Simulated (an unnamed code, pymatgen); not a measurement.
# Powder patterns of Sc2TiSiPb with pymatgen

Aim: the powder lines of Sc2TiSiPb, from the structure by a short script. A made-up structure: cell and coordinates come from a r2SCAN relaxation of a made-up starting structure.

Library: pymatgen 2026.9.24; kinematic powder X-ray diffraction, neutral independent atoms without anomalous dispersion, Lorentz-polarisation factor of an unpolarised beam without monochromator. For the neutron runs: kinematic powder neutron diffraction, constant wavelength, bound coherent scattering lengths of natural elements, Lorentz factor 1/(sin² θ cos θ), nuclear scattering alone.

## Run 1: Cu Kα1 X-rays, λ = 1.54056 Å

File run.py:

```python
from pymatgen.analysis.diffraction.xrd import XRDCalculator
from pymatgen.core import Lattice, Structure

s = Structure.from_spacegroup(
    "I4mm", Lattice.tetragonal(4.38568, 12.70883),
    ["Pb", "Ti", "Sc", "Si"],
    [[0, 0, 0.06448],
     [0.5, 0.5, 0.06667],
     [0.5, 0, 0.25191],
     [0, 0, 0.37263]], tol=1e-3)
print(s.composition.formula, "|", len(s), "sites | density %.3f g/cm^3" % s.density)
calc = XRDCalculator(wavelength="CuKa1")
pat = calc.get_pattern(s, two_theta_range=(0, 65))
print("2theta      d       I   hkl x multiplicity")
for tt, d, i, hkls in zip(pat.x, pat.d_hkls, pat.y, pat.hkls):
    if i >= 2:
        print("%7.3f %7.4f %7.2f  " % (tt, d, i) + " ".join("(" + " ".join(map(str, h["hkl"])) + ")x%d" % h["multiplicity"] for h in hkls))
```

```console
$ python run.py
```

```text
Sc4 Ti2 Si2 Pb2 | 10 sites | density 5.069 g/cm^3
2theta      d       I   hkl x multiplicity
 13.925  6.3544   53.94  (0 0 2)x2
 21.415  4.1458   60.97  (1 0 1)x8
 28.061  3.1772   25.92  (0 0 4)x2
 28.764  3.1011   25.67  (1 1 0)x4
 29.287  3.0469   45.05  (1 0 3)x8
 32.089  2.7870  100.00  (1 1 2)x8
 40.619  2.2192   44.75  (1 1 4)x8
 41.007  2.1991    9.68  (1 0 5)x8
 41.130  2.1928   36.91  (2 0 0)x4
 42.650  2.1181   13.63  (0 0 6)x2
 43.628  2.0729   14.24  (2 0 2)x8
 46.829  1.9384   17.66  (2 1 1)x16
 50.531  1.8047   20.42  (2 0 4)x8
 51.289  1.7798   20.21  (2 1 3)x16
 52.258  1.7491   13.45  (1 1 6)x8
 54.669  1.6775    7.66  (1 0 7)x8
 59.480  1.5528    7.02  (2 1 5)x16
 59.573  1.5506   12.03  (2 2 0)x4
 60.743  1.5235   18.68  (2 0 6)x8
 61.507  1.5064    5.28  (2 2 2)x8
 64.062  1.4523    3.66  (3 0 1)x8
```

It took 1.5 s on 4 threads of Arm Neoverse V1 (shared host), peak memory 0.16 GiB.

21 lines are printed; the strongest is 112 at 32.09° (d = 2.787 Å).

## Run 2: neutrons of λ = 1.1545 Å

File run.py:

```python
from pymatgen.analysis.diffraction.neutron import NDCalculator
from pymatgen.core import Lattice, Structure

s = Structure.from_spacegroup(
    "I4mm", Lattice.tetragonal(4.38568, 12.70883),
    ["Pb", "Ti", "Sc", "Si"],
    [[0, 0, 0.06448],
     [0.5, 0.5, 0.06667],
     [0.5, 0, 0.25191],
     [0, 0, 0.37263]], tol=1e-3)
print(s.composition.formula, "|", len(s), "sites | density %.3f g/cm^3" % s.density)
calc = NDCalculator(wavelength=1.1545)
pat = calc.get_pattern(s, two_theta_range=(0, 50))
rows = sorted(zip(pat.y, pat.x, pat.d_hkls, pat.hkls), key=lambda r: -r[0])[:25]
print("the strongest lines\n     I   2theta       d  hkl")
for i, tt, d, hkls in rows:
    print("%6.1f %8.3f %7.4f  " % (i, tt, d) + " ".join("(" + " ".join(map(str, h["hkl"])) + ")x%d" % h["multiplicity"] for h in hkls))
```

```console
$ python run.py
```

```text
Sc4 Ti2 Si2 Pb2 | 10 sites | density 5.069 g/cm^3
the strongest lines
     I   2theta       d  hkl
 100.0   23.908  2.7870  (1 1 2)x8
  67.0   30.153  2.2192  (1 1 4)x8
  65.5   10.424  6.3544  (0 0 2)x2
  46.1   30.525  2.1928  (2 0 0)x4
  40.1   21.842  3.0469  (1 0 3)x8
  38.5   16.008  4.1458  (1 0 1)x8
  32.9   44.532  1.5235  (2 0 6)x8
  28.9   32.339  2.0729  (2 0 2)x8
  28.4   37.850  1.7798  (2 1 3)x16
  26.0   38.541  1.7491  (1 1 6)x8
  24.6   37.308  1.8047  (2 0 4)x8
  23.9   43.713  1.5506  (2 2 0)x4
  23.7   48.193  1.4139  (1 1 8)x8
  18.4   20.936  3.1772  (0 0 4)x2
  17.5   34.651  1.9384  (2 1 1)x16
  15.9   45.065  1.5064  (2 2 2)x8
  15.7   21.455  3.1011  (1 1 0)x4
  15.3   48.944  1.3935  (2 2 4)x8
  15.3   31.629  2.1181  (0 0 6)x2
  11.2   40.256  1.6775  (1 0 7)x8
   8.9   49.381  1.3819  (3 0 3)x8
   6.8   49.193  1.3869  (3 1 0)x8
   6.3   43.647  1.5528  (2 1 5)x16
   6.0   30.436  2.1991  (1 0 5)x8
   5.3   42.615  1.5886  (0 0 8)x2
```

Time and hardware: 1.5 s on 4 threads of Arm Neoverse V1 (shared host), peak memory 0.16 GiB.

25 lines are printed; the strongest is 112 at 23.91° (d = 2.787 Å).

## Run 3: Cu Kα1 X-rays, λ = 1.54056 Å

POSCAR:

```
sample
1.0
    4.3856840800     0.0000000000     0.0000000000
    0.0000000000     4.3856840800     0.0000000000
    0.0000000000     0.0000000000    12.7088333200
Pb Ti Sc Si
2 2 4 2
Direct
0.00000000 0.00000000 0.06448000
0.50000000 0.50000000 0.56448000
0.50000000 0.50000000 0.06667000
0.00000000 0.00000000 0.56667000
0.50000000 0.00000000 0.25191000
0.00000000 0.50000000 0.25191000
0.00000000 0.50000000 0.75191000
0.50000000 0.00000000 0.75191000
0.00000000 0.00000000 0.37263000
0.50000000 0.50000000 0.87263000
```

File run.py:

```python
from pymatgen.analysis.diffraction.xrd import XRDCalculator
from pymatgen.core import Structure

s = Structure.from_file("POSCAR")
print(s.composition.formula, "|", len(s), "sites | density %.3f g/cm^3" % s.density)
calc = XRDCalculator(wavelength="CuKa1")
pat = calc.get_pattern(s, two_theta_range=(10, 65))
from math import pi
print("  2theta        Q        d        I  hkl")
for tt, d, i, hkls in zip(pat.x, pat.d_hkls, pat.y, pat.hkls):
    if i >= 0.1:
        print(f"{tt:8.3f} {2 * pi / d:8.4f} {d:8.4f} {i:8.2f}  " + " ".join("(" + " ".join(map(str, h["hkl"])) + ")x%d" % h["multiplicity"] for h in hkls))
```

```console
$ python run.py
```

```text
Sc4 Ti2 Si2 Pb2 | 10 sites | density 5.069 g/cm^3
  2theta        Q        d        I  hkl
  13.925   0.9888   6.3544    53.94  (0 0 2)x2
  21.415   1.5156   4.1458    60.97  (1 0 1)x8
  28.061   1.9776   3.1772    25.92  (0 0 4)x2
  28.764   2.0261   3.1011    25.67  (1 1 0)x4
  29.287   2.0621   3.0470    45.05  (1 0 3)x8
  32.089   2.2545   2.7870   100.00  (1 1 2)x8
  40.619   2.8312   2.2192    44.75  (1 1 4)x8
  41.007   2.8571   2.1991     9.68  (1 0 5)x8
  41.130   2.8653   2.1928    36.91  (2 0 0)x4
  42.650   2.9664   2.1181    13.63  (0 0 6)x2
  43.628   3.0311   2.0729    14.24  (2 0 2)x8
  46.829   3.2414   1.9384    17.66  (2 1 1)x16
  50.531   3.4815   1.8047    20.42  (2 0 4)x8
  51.289   3.5302   1.7798    20.21  (2 1 3)x16
  52.258   3.5923   1.7491    13.45  (1 1 6)x8
  54.669   3.7456   1.6775     7.66  (1 0 7)x8
  58.009   3.9552   1.5886     1.00  (0 0 8)x2
  59.480   4.0464   1.5528     7.02  (2 1 5)x16
  59.573   4.0522   1.5506    12.03  (2 2 0)x4
  60.743   4.1242   1.5235    18.68  (2 0 6)x8
  61.507   4.1711   1.5064     5.28  (2 2 2)x8
  64.062   4.3263   1.4523     3.66  (3 0 1)x8
```

It took 1.7 s on 4 threads of Arm Neoverse V1 (shared host), peak memory 0.17 GiB.

22 lines are printed; the strongest is 112 at 32.09° (d = 2.787 Å).

## Run 4

File run.py:

```python
from pymatgen.analysis.diffraction.xrd import XRDCalculator
from pymatgen.core import Lattice, Structure

s = Structure.from_spacegroup(
    "I4mm", Lattice.tetragonal(4.38568, 12.70883),
    ["Pb", "Ti", "Sc", "Si"],
    [[0, 0, 0.06448],
     [0.5, 0.5, 0.06667],
     [0.5, 0, 0.25191],
     [0, 0, 0.37263]], tol=1e-3)
print(s.composition.formula, "|", len(s), "sites | density %.3f g/cm^3" % s.density)
calc = XRDCalculator(wavelength="CuKa1", debye_waller_factors={"Pb": 0.0081, "Ti": 0.0157, "Sc": 0.013, "Si": 0.0146})
pat = calc.get_pattern(s, two_theta_range=(5, 55))
from math import pi
print("  2theta        Q        d        I  hkl")
for tt, d, i, hkls in zip(pat.x, pat.d_hkls, pat.y, pat.hkls):
    if i >= 1:
        print(f"{tt:8.3f} {2 * pi / d:8.4f} {d:8.4f} {i:8.2f}  " + " ".join("(" + " ".join(map(str, h["hkl"])) + ")x%d" % h["multiplicity"] for h in hkls))
```

```console
$ python run.py
```

```text
Sc4 Ti2 Si2 Pb2 | 10 sites | density 5.069 g/cm^3
  2theta        Q        d        I  hkl
  13.925   0.9888   6.3544    53.97  (0 0 2)x2
  21.415   1.5156   4.1458    61.00  (1 0 1)x8
  28.061   1.9776   3.1772    25.93  (0 0 4)x2
  28.764   2.0261   3.1011    25.67  (1 1 0)x4
  29.287   2.0621   3.0469    45.06  (1 0 3)x8
  32.089   2.2545   2.7870   100.00  (1 1 2)x8
  40.619   2.8312   2.2192    44.73  (1 1 4)x8
  41.007   2.8571   2.1991     9.69  (1 0 5)x8
  41.130   2.8653   2.1928    36.89  (2 0 0)x4
  42.650   2.9664   2.1181    13.62  (0 0 6)x2
  43.628   3.0311   2.0729    14.24  (2 0 2)x8
  46.829   3.2414   1.9384    17.66  (2 1 1)x16
  50.531   3.4815   1.8047    20.40  (2 0 4)x8
  51.289   3.5302   1.7798    20.20  (2 1 3)x16
  52.258   3.5923   1.7491    13.44  (1 1 6)x8
  54.669   3.7456   1.6775     7.65  (1 0 7)x8
```

Time and hardware: 1.4 s on 4 threads of Arm Neoverse V1 (shared host), peak memory 0.17 GiB.

What went wrong?

The fault: U values given where B is asked. The program takes B = 8π²U, about 79 times U, so these values damp almost nothing and high-angle lines come out too strong. This output isn't the pattern of the compound under the conditions meant.

**Reading.** The cell of run 1 is tetragonal, I4mm. All indices obey h+k+l=2n, so the lattice is body-centred (I). The space group sets no further condition on zones or rows. Absences alone leave I4, I-4, I4/m, I422, I4mm, I-4m2, I-42m and I4/mmm; intensities must choose among them.

[Logs are printed without paths, hosts, clocks, repeated set-up lines and the standing remarks that a program may print on its own settings, such as how far it seeks lower states.]

[A formula made up here can match a known compound.]
